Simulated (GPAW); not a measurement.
# MnZn (Pm-3m): the Zn K absorption edge

What does one-electron theory with a core hole give for the Zn K edge of MnZn (Pm-3m)?

Program: GPAW 26.7.0. Level of theory: X-ray absorption from dipole matrix elements to empty bands, plane-wave PAW LDA. Results are calculated unless marked as measured.

## (1) The structure

The structure is cubic, space group Pm-3m (No. 221). The conventional cell has a = 3.070 Å, b = 3.070 Å, c = 3.070 Å, α = 90.00°, β = 90.00°, γ = 90.00°. Nearest to Zn lie 8 Mn at 2.66 Å. Nearest to Mn lie 8 Zn at 2.66 Å. Farther neighbours are not listed.

Coordinates:

```cif
data_structure
_symmetry_space_group_name_H-M 'P 1'
_symmetry_Int_Tables_number 1
_cell_length_a 3.0700
_cell_length_b 3.0700
_cell_length_c 3.0700
_cell_angle_alpha 90.000
_cell_angle_beta 90.000
_cell_angle_gamma 90.000
_cell_volume 28.93
loop_
_atom_site_label
_atom_site_type_symbol
_atom_site_fract_x
_atom_site_fract_y
_atom_site_fract_z
_atom_site_occupancy
Zn1 Zn 0.50000 0.50000 0.50000 1
Mn2 Mn 0.00000 0.00000 0.00000 1
```

## (2) The field without a hole

The ground state comes first: it tells whether the system has a gap, which decides how the excited electron is treated.

scf.py

```python
import numpy as np
from ase import Atoms
from ase.parallel import parprint, paropen
from gpaw import GPAW, PW, FermiDirac, Mixer, MixerDif, setup_paths
from gpaw.test import gen
setup_paths.insert(0, '.')
gen('Zn', name='nch1s', xcname='LDA', corehole=(1, 0, 0), write_xml=True)
from gpaw.mpi import world
world.barrier()

atoms = Atoms('ZnMn',
    cell=[[3.07, 0, 0],
     [0, 3.07, 0],
     [0, 0, 3.07]],
    scaled_positions=[[0.5, 0.5, 0.5],
     [0, 0, 0]],
    magmoms=[0.0, 4.0],
    pbc=True)
atoms.calc = calc = GPAW(legacy_gpaw=True, mode=PW(430, force_complex_dtype=True), xc='LDA', setups={0: 'nch1s'},
    kpts={'size': (8, 8, 8), 'gamma': True}, occupations=FermiDirac(0.05),
    charge=0, mixer=MixerDif(0.05, 8, 50), maxiter=150,
    convergence={'density': 0.0001, 'eigenstates': 1e-6}, txt='scf.txt')
energy = atoms.get_potential_energy() + calc.get_reference_energy()
ef = calc.get_fermi_level()
out = dict(energy=energy, fermi=ef, forces=atoms.get_forces().tolist(), magmoms=atoms.get_magnetic_moments().tolist())
parprint(f'all-electron energy {energy:.4f} eV, Fermi level {ef:.4f} eV')
ev = np.array([[calc.get_eigenvalues(k, s) for k in range(len(calc.get_ibz_k_points()))] for s in range(calc.get_number_of_spins())])
out['homo'], out['lumo'], out['counts'] = ev[ev < ef].max(), ev[ev > ef].min(), sorted(set((ev < ef).sum((0, 2)).tolist()))
out['filled'] = (ev[:, 0] < ef).sum(1).tolist()
import json
with paropen('out.json', 'w') as f:
    json.dump(out, f)
```

The run is started by

```sh
> OMP_NUM_THREADS=1 mpirun -n 4 gpaw python scf.py
```

Numbers of over 12 decimals in the logs are rounded to 6 here.

Log:

```text
Input parameters:
  convergence: {density: 0.0001,
                eigenstates: 1e-06}
  kpts: {gamma: True,
         size: (8, 8, 8)}
  maxiter: 150
  mixer: {backend: pulay,
          beta: 0.05,
          method: difference,
          nmaxold: 8,
          weight: 50}
  mode: {ecut: 430.0,
         force_complex_dtype: True,
         name: pw}
  occupations: {fixmagmom: False,
                name: fermi-dirac,
                width: 0.05}
  setups: {0: nch1s}

Initialize ...

[... PAW data sets ...]

Reference energy: -80243.373678  # eV

Spin-polarized calculation.
Initial magnetic moment: 4.000000

[... convergence settings ...]
Symmetries present (total): 48
  [... symmetry matrices ...]

512 k-points: 8 x 8 x 8 Monkhorst-Pack grid + [1/16,1/16,1/16]
35 k-points in the irreducible part of the Brillouin zone
       k-points in crystal coordinates                weights
   0:     0.00000000    0.00000000    0.00000000          1/512
   1:     0.12500000    0.00000000    0.00000000          6/512
   2:     0.12500000    0.12500000    0.00000000         12/512
   3:     0.12500000    0.12500000    0.12500000          8/512
   4:     0.25000000    0.00000000    0.00000000          6/512
   5:     0.25000000    0.12500000    0.00000000         24/512
   6:     0.25000000    0.12500000    0.12500000         24/512
   7:     0.25000000    0.25000000    0.00000000         12/512
   8:     0.25000000    0.25000000    0.12500000         24/512
   9:     0.25000000    0.25000000    0.25000000          8/512
          ...
  34:     0.50000000    0.50000000    0.50000000          1/512

Wave functions: Plane wave expansion
  Cutoff energy: 430.000 eV
  Number of coefficients (min, max): 572, 624
  Pulay-stress correction: 0.000000 eV/Ang^3 (de/decut=0.000000)
  Using FFTW library
  Wavefunction extrapolation:
    Improved wavefunction reuse through dual PAW basis

Occupation numbers: Fermi-Dirac:
  width: 0.0500  # eV

Eigensolver
   Davidson(niter=2)

Densities:
  Coarse grid: 15*15*15 grid
  Fine grid: 30*30*30 grid
  Total Charge: 0.000000

Density mixing:
  Method: difference
  Backend: pulay
  Linear mixing parameter: 0.05
  old densities: 8
  Width of damping distribution: 1.1
  Damping of long wavelength oscillations: 50

[... Hamiltonian set-up ...]
Number of atoms: 2
Number of atomic orbitals: 22
Number of bands in calculation: 22
Number of valence electrons: 27
Bands to converge: occupied

... initialized

Initializing position-dependent things.

Density initialized from atomic densities
Creating initial wave functions:
  22 bands from LCAO basis set

Positions:
   0 Zn     1.535000    1.535000    1.535000    ( 0.0000,  0.0000,  0.0000)
   1 Mn     0.000000    0.000000    0.000000    ( 0.0000,  0.0000,  4.0000)

Unit cell:
           periodic     x           y           z      points  spacing
  1. axis:    yes    3.070000    0.000000    0.000000    15     0.2047
  2. axis:    yes    0.000000    3.070000    0.000000    15     0.2047
  3. axis:    yes    0.000000    0.000000    3.070000    15     0.2047

  Lengths:   3.070000   3.070000   3.070000
  Angles:   90.000000  90.000000  90.000000

Effective grid spacing dv^(1/3) = 0.2047

iter:   1   -12.487386                   +4.0049
iter:   2   -12.430591   -0.89  -1.76    +3.4889
iter:   3   -12.182376   -1.77  -1.74    +3.1298
iter:   4   -12.580342   -1.17  -1.75    +3.1321
iter:   5   -12.273192   -2.10  -1.87    +3.1826
iter:   6   -12.262633   -3.09  -2.31    +2.9247
iter:   7   -12.516653   -2.09  -2.31    +3.0243
iter:   8   -12.085509   -1.60  -1.67    +2.7905
iter:   9   -12.072198   -2.45  -2.52    +3.3534
iter:  10   -12.120710   -3.18  -2.73    +3.0601
iter:  11   -12.125072   -3.36  -2.98    +3.0459
iter:  12   -12.127556c  -4.08  -2.67    +3.0460
iter:  13   -12.135088c  -4.23  -2.58    +3.0485
iter:  14   -12.133406c  -4.92  -2.36    +3.0467
iter:  15   -12.127457c  -4.80  -2.35    +3.0405
iter:  16   -12.127473c  -6.20c -2.46    +3.0408
iter:  17   -12.131695c  -5.46  -2.46    +3.0413
iter:  18   -12.120040c  -3.81  -2.33    +3.0408
iter:  19   -12.119889c  -5.24  -3.56    +3.0413
iter:  20   -12.120050c  -5.87  -4.13c   +3.0490
iter:  21   -12.120286c  -5.24  -3.95    +3.0754
iter:  22   -12.120380c  -5.60  -3.66    +3.0807
iter:  23   -12.120238c  -5.89  -3.31    +3.0865
iter:  24   -12.120254c  -7.17c -4.14c   +3.0831

Converged after 24 iterations.

Dipole moment: (-0.000000, -0.000000, -0.000000) |e|*Ang

Total magnetic moment: (0.000000, 0.000000, 3.083147)
Local magnetic moments:
   0 Zn ( 0.000000,  0.000000, -0.072585)
   1 Mn ( 0.000000,  0.000000,  2.996268)

Energy contributions relative to reference atoms: (reference = -80243.373678)

Kinetic:         -5.355248
Potential:       +7.031417
External:        +0.000000
XC:             -13.934914
Entropy (-ST):   -0.010613
Local:           +0.143796
SIC:             +0.000000
--------------------------
Free energy:    -12.125561
Extrapolated:   -12.120254

Spin contamination: 0.118048 electrons
Showing only first 2 kpts
                      Up                     Down
 Kpt  Band  Eigenvalues  Occupancy  Eigenvalues  Occupancy
  0    11      4.28264    1.00000      6.42104    0.99707
  0    12      5.60154    1.00000      8.43510    0.00000
  0    13      5.60154    1.00000      8.43510    0.00000
  0    14      5.60154    1.00000      8.43510    0.00000

  1    11      4.30543    1.00000      6.43173    0.99637
  1    12      5.45928    1.00000      8.20851    0.00000
  1    13      5.45928    1.00000      8.20851    0.00000
  1    14      5.59275    1.00000      8.43054    0.00000

Fermi level: 6.71252

No gap
No difference between direct/indirect transitions

Forces in eV/Ang:
  0 Zn   -0.00000   -0.00000   -0.00000
  1 Mn    0.00000    0.00000    0.00000
Scalar-relativistic atomic LDA calculation for Zn (Zinc, Z=30)
Core hole in 1s state (1s occupation: 2.0)
600 radial gridpoints.
|------------------------------------------------|
|------------------------------------------------|
[... the atom generator's iteration count ...]

Energy contributions:
-------------------------
Kinetic:    +1820.136505
XC:           -68.759408
Potential:  -3544.299429
-------------------------
Total:      -1792.922333

state      eigenvalue         ekin         rmax
-----------------------------------------------
1s^2.0 :  -349.206168   449.580746        0.033
2s^2.0 :   -42.473795    85.129008        0.190
2p^6.0 :   -36.877768    83.147768        0.152
3s^2.0 :    -4.724967    18.930386        0.589
3p^6.0 :    -3.060180    16.736648        0.592
3d^10.0:    -0.383140    11.061255        0.564
4s^2.0 :    -0.228494     1.468588        2.078
4p^0.0 :    -0.045217     0.573191        3.031
-----------------------------------------------
(units: Bohr and Hartree)

Generating PAW setup
Kinetic energy of the core from tauc = 1724.019189
Cutoffs:
rc(s)=2.430
rc(p)=2.400
rc(d)=2.230
rc(vbar)=2.260
rc(comp)=2.200
rc(nct)=2.430

Kinetic energy of the core states: 1706.586777
Charge: 0.0
Core electrons: 18.0
Valence electrons: 12.0
Pseudo-core charge: 0.107007
Shape function alpha=2.066
Pseudo-electron charge 3.914685
state    eigenvalue         norm
--------------------------------
4s(2) :    -0.228494     1.130383
*s    :     0.771506
4p(0) :    -0.045217     1.008310
*p    :     0.954783
3d(10):    -0.383140     0.154691
*d    :     0.616860
--------------------------------

Diagonalizing with gridspacing h=0.050

state   all-electron     PAW
-------------------------------
4s:      -0.228494    -0.228671
4p:      -0.045217    -0.045275
3d:      -0.383140    -0.383726
*f:                    0.072913
-------------------------------
all-electron energy -80255.4939 eV, Fermi level 6.7125 eV
```

Run time: 14 s. Hardware: 4 MPI ranks of Intel Xeon Platinum 8259CL at 2.50GHz (Skylake/Cascade Lake), shared host; peak memory 0.2 GiB; 55 s of CPU time.

The mesh shows no gap, so the system is treated as a metal and the core electron is put at the Fermi level (neutral cell).

Site moments (μB): -0.07, 3.00.

## (3) Spectrum without a core hole, Zn atom 1

Without a hole the spectrum is the empty density of states of the right symmetry on the absorber, weighted by matrix elements. It needs only the small cell and serves as the baseline. The data set with a hole of occupation 0 only carries the core orbital.

The absorber has 8 Mn at 2.66 Å and 6 Zn at 3.07 Å (cube and octahedron, as in bcc, site symmetry m-3m).

xas.py

```python
import numpy as np
from ase import Atoms
from ase.parallel import parprint, paropen
from gpaw import GPAW, PW, FermiDirac, Mixer, MixerDif, setup_paths
from gpaw.test import gen
setup_paths.insert(0, '.')
gen('Zn', name='nch1s', xcname='LDA', corehole=(1, 0, 0), write_xml=True)
from gpaw.mpi import world
world.barrier()

atoms = Atoms('ZnMn',
    cell=[[3.07, 0, 0],
     [0, 3.07, 0],
     [0, 0, 3.07]],
    scaled_positions=[[0.5, 0.5, 0.5],
     [0, 0, 0]],
    magmoms=[0.0, 4.0],
    pbc=True)
atoms.calc = calc = GPAW(legacy_gpaw=True, mode=PW(430, force_complex_dtype=True), xc='LDA', setups={0: 'nch1s'},
    kpts={'size': (11, 11, 11), 'gamma': True}, occupations=FermiDirac(0.1),
    charge=0, mixer=MixerDif(0.05, 8, 50), maxiter=150,
    convergence={'density': 0.0001, 'eigenstates': 1e-6}, txt='scf.txt')
energy = atoms.get_potential_energy() + calc.get_reference_energy()
ef = calc.get_fermi_level()
out = dict(energy=energy, fermi=ef, forces=atoms.get_forces().tolist(), magmoms=atoms.get_magnetic_moments().tolist())
parprint(f'all-electron energy {energy:.4f} eV, Fermi level {ef:.4f} eV')
ev = np.array([[calc.get_eigenvalues(k, s) for k in range(len(calc.get_ibz_k_points()))] for s in range(calc.get_number_of_spins())])
out['homo'], out['lumo'], out['counts'] = ev[ev < ef].max(), ev[ev > ef].min(), sorted(set((ev < ef).sum((0, 2)).tolist()))
out['filled'] = (ev[:, 0] < ef).sum(1).tolist()

from ase.units import Ha
from gpaw.xas import dipole_matrix_elements
nb = int(calc.get_number_of_electrons() / 2) + 26
top = nb
nscf = calc.fixed_density(kpts={'size': (7, 7, 7), 'gamma': True},
    convergence={'eigenstates': 1.0}, txt='nscf.txt')
nscf.diagonalize_full_hamiltonian(nbands=nb)
cell = atoms.cell.array
ops = [cell.T @ U.T @ np.linalg.inv(cell.T) for U in nscf.wfs.kd.symmetry.op_scc]
E = np.arange(-25, 34, 0.1)
fwhm = np.interp(E, [4, 25], [1.67, 3.5])
Y, X, zero, highest = 0, 0, 1e9, 1e9
for spin in range(nscf.get_number_of_spins()):
    wfs = nscf.wfs
    mine = wfs.bd.get_slice()  # this rank's bands
    A = dipole_matrix_elements(wfs.setups[0])
    eps = np.zeros((wfs.kd.nibzkpts, nb))
    d = np.zeros((3, A.shape[1], wfs.kd.nibzkpts, nb), complex)
    for kpt in wfs.kpt_u:
        if kpt.s == spin and 0 in kpt.P_ani:
            eps[kpt.k, mine] = kpt.eps_n * Ha
            d[:, :, kpt.k, mine] = (kpt.weight * wfs.nspins / 2) ** 0.5 * np.inner(A, kpt.P_ani[0])
    world.sum(eps)
    world.sum(d)
    T = np.einsum('amkn,bmkn->abkn', d, d.conj()).real
    T = sum(np.einsum('ai,ijkn,bj->abkn', R, T, R) for R in ops) / len(ops)
    empty = eps > ef
    zero, highest = min(zero, eps[empty].min()), min(highest, eps[:, top - 1].min())
    lines = [(eps, T, empty)] if spin == 0 else lines + [(eps, T, empty)]
for eps, T, empty in lines:
    f = np.einsum('aakn->akn', T).reshape(3, -1)
    x = eps.ravel() - zero
    w = np.interp(x, E, fwhm) / 2.35482
    g = np.exp(-0.5 * ((E[:, None] - x) / w) ** 2) / (w * (2 * np.pi) ** 0.5)
    Y = Y + (f * empty.ravel()) @ g.T
    X = X + (f * ~empty.ravel()) @ g.T
out.update(E=E.round(2).tolist(), xas=Y.tolist(), xes=X.tolist(), zero=zero, valid=highest - zero, nk=len(eps), nb=nb)
for i in range(0, len(E), 10):
    parprint(f'{E[i]:7.2f}', *(f'{v:10.3e}' for v in Y[:, i]))
import json
with paropen('out.json', 'w') as f:
    json.dump(out, f)
```

The run is started by

```sh
> OMP_NUM_THREADS=1 mpirun -n 4 gpaw python xas.py
```

Log:

```text
Input parameters:
  convergence: {density: 0.0001,
                eigenstates: 1e-06}
  kpts: {gamma: True,
         size: (11, 11, 11)}
  maxiter: 150
  mixer: {backend: pulay,
          beta: 0.05,
          method: difference,
          nmaxold: 8,
          weight: 50}
  mode: {ecut: 430.0,
         force_complex_dtype: True,
         name: pw}
  occupations: {fixmagmom: False,
                name: fermi-dirac,
[...]
4s:      -0.228494    -0.228671
4p:      -0.045217    -0.045275
3d:      -0.383140    -0.383726
*f:                    0.072913
-------------------------------
all-electron energy -80255.4877 eV, Fermi level 6.7611 eV
 -25.00 2.871e-254 2.871e-254 2.871e-254
 -24.00 1.730e-244 1.730e-244 1.730e-244
 -23.00 6.747e-235 6.747e-235 6.747e-235
 -22.00 4.584e-218 4.584e-218 4.584e-218
[...]
32.00  3.774e-07  3.774e-07  3.774e-07
  33.00  3.716e-07  3.716e-07  3.716e-07
[key lines of the parts left out:]
Converged after 25 iterations.
Dipole moment: (0.000000, 0.000000, -0.000000) |e|*Ang
Free energy:    -12.137978
Fermi level: 6.76110
```

Elapsed: 24 s, on 4 MPI ranks; peak memory 0.26 GiB; 97 s of CPU time.

The Zn K spectrum, Zn atom 1, no core hole (energy from the lowest empty level; intensity scaled to a mean of 1 over the first 20 eV):

```
E (eV)  intensity
  -2.0       0.00
  -1.5       0.01
  -1.0       0.05
  -0.5       0.14
   0.0       0.27
   0.5       0.38
   1.0       0.42
   1.5       0.42
   2.0       0.40
   2.5       0.40
   3.0       0.41
   3.5       0.46
   4.0       0.54
   4.5       0.65
   5.0       0.76
   5.5       0.85
   6.0       0.95
   6.5       1.09
   7.0       1.23
   7.5       1.35
   8.0       1.42
   8.5       1.43
   9.0       1.39
   9.5       1.35
  10.0       1.33
  10.5       1.33
  11.0       1.31
  11.5       1.26
  12.0       1.17
  12.5       1.07
  13.0       1.03
  13.5       1.06
  14.0       1.17
  14.5       1.30
  15.0       1.41
  15.5       1.45
  16.0       1.42
  16.5       1.30
  17.0       1.13
  17.5       0.96
  18.0       0.86
  18.5       0.85
  19.0       0.91
  19.5       0.99
  20.0       1.04
  20.5       1.04
  21.0       1.01
  21.5       0.96
  22.0       0.92
  22.5       0.91
  23.0       0.92
  23.5       0.94
  24.0       0.97
  24.5       1.01
  25.0       1.04
  25.5       1.06
  26.0       1.09
  26.5       1.12
  27.0       1.14
  27.5       1.15
  28.0       1.16
  28.5       1.17
  29.0       1.17
  29.5       1.18
  30.0       1.19
  30.5       1.20
  31.0       1.23
  31.5       1.25
  32.0       1.27
```

Main maxima below 30 eV (height): 8.4 eV (1.43), 15.6 eV (1.45) and 20.2 eV (1.05). A K edge sees empty p states on the absorber.

The same matrix elements for filled bands give the Zn K emission of Zn atom 1 (ground-state approximation; energy from the lowest empty level, largest value 1):

```csv
E (eV),emission
-24.00,0.00
-23.25,0.00
-22.50,0.00
-21.75,0.00
-21.00,0.00
-20.25,0.00
-19.50,0.00
-18.75,0.00
-18.00,0.00
-17.25,0.00
-16.50,0.00
-15.75,0.00
-15.00,0.00
-14.25,0.00
-13.50,0.00
-12.75,0.00
-12.00,0.00
-11.25,0.00
-10.50,0.00
-9.75,0.00
-9.00,0.01
-8.25,0.04
-7.50,0.10
-6.75,0.13
-6.00,0.16
-5.25,0.21
-4.50,0.29
-3.75,0.49
-3.00,0.77
-2.25,0.95
-1.50,0.99
-0.75,0.78
0.00,0.37
0.75,0.09
1.50,0.01
2.25,0.00
3.00,0.00
```

Emission maxima: -1.6 eV (1.00).

## (4) Reference energy of the supercell

The photon energy needs a difference of total energies, so the cell and mesh of the coming hole run are first run without a hole.

scf.py: that of step 2 with these lines changed.

```diff
@@ -10,12 +10,26 @@
 
-atoms = Atoms('ZnMn',
-    cell=[[3.07, 0, 0],
-     [0, 3.07, 0],
-     [0, 0, 3.07]],
-    scaled_positions=[[0.5, 0.5, 0.5],
-     [0, 0, 0]],
-    magmoms=[0.0, 4.0],
+atoms = Atoms('Zn8Mn8',
+    cell=[[6.14, 0, 0],
+     [0, 6.14, 0],
+     [0, 0, 6.14]],
+    scaled_positions=[[0.25, 0.25, 0.25],
+     [0.25, 0.25, 0.75],
+     [0.25, 0.75, 0.25],
+     [0.75, 0.25, 0.25],
+     [0.25, 0.75, 0.75],
+     [0.75, 0.25, 0.75],
+     [0.75, 0.75, 0.25],
+     [0.75, 0.75, 0.75],
+     [0, 0, 0],
+     [0, 0, 0.5],
+     [0, 0.5, 0],
+     [0.5, 0, 0],
+     [0, 0.5, 0.5],
+     [0.5, 0, 0.5],
+     [0.5, 0.5, 0],
+     [0.5, 0.5, 0.5]],
+    magmoms=[0.0, 0.0, 0.0, 0.0, 0.0, 0.0, 0.0, 0.0, 4.0, 4.0, 4.0, 4.0, 4.0, 4.0, 4.0, 4.0],
     pbc=True)
 atoms.calc = calc = GPAW(legacy_gpaw=True, mode=PW(430, force_complex_dtype=True), xc='LDA', setups={0: 'nch1s'},
-    kpts={'size': (8, 8, 8), 'gamma': True}, occupations=FermiDirac(0.05),
+    kpts={'size': (3, 3, 3), 'gamma': True}, occupations=FermiDirac(0.1),
     charge=0, mixer=MixerDif(0.05, 8, 50), maxiter=150,
```

The run is started by

```sh
> OMP_NUM_THREADS=1 mpirun -n 4 gpaw python scf.py
```

Log:

```text
Input parameters:
  convergence: {density: 0.0001,
                eigenstates: 1e-06}
  kpts: {gamma: True,
         size: (3, 3, 3)}
  maxiter: 150
  mixer: {backend: pulay,
          beta: 0.05,
          method: difference,
          nmaxold: 8,
          weight: 50}
  mode: {ecut: 430.0,
         force_complex_dtype: True,
         name: pw}
  occupations: {fixmagmom: False,
                name: fermi-dirac,
[...]
*s    :     0.771506
4p(0) :    -0.045217     1.008310
*p    :     0.954783
3d(10):    -0.383140     0.154691
*d    :     0.616860
--------------------------------

Diagonalizing with gridspacing h=0.050

state   all-electron     PAW
-------------------------------
4s:      -0.228494    -0.228671
4p:      -0.045217    -0.045275
3d:      -0.383140    -0.383726
*f:                    0.072913
-------------------------------
all-electron energy -642043.9211 eV, Fermi level 6.7570 eV
[key lines of the parts left out:]
Converged after 18 iterations.
Dipole moment: (-0.000000, -0.000000, -0.000000) |e|*Ang
Free energy:    -97.128932
Fermi level: 6.75697
```

Run time: 1.8 min. Hardware: 4 MPI ranks; peak memory 0.4 GiB.

Reference energy: -642043.921 eV with the cores included.

(Part 1 of 3 ends here.)

[Banner, clock and machine lines of the logs are left out without a mark of their own.]

[Logs are printed without paths, hosts, clocks, repeated set-up lines and the standing remarks that a program may print on its own settings, such as how far it seeks lower states.]

[Hosts, paths, dates, database ids (printed as entryN), source tags and the programs' standing remarks are cut or masked in the printed files.]

[Lists of maxima count a maximum above −3 eV only where it reaches 4 % of the highest in the window and stands out from its surroundings by 2 % of it (1.5 % where it reaches 55 %); shoulders and weaker maxima are passed over, and of the rest the first, up to two pre-edge ones and the few strongest are named.]
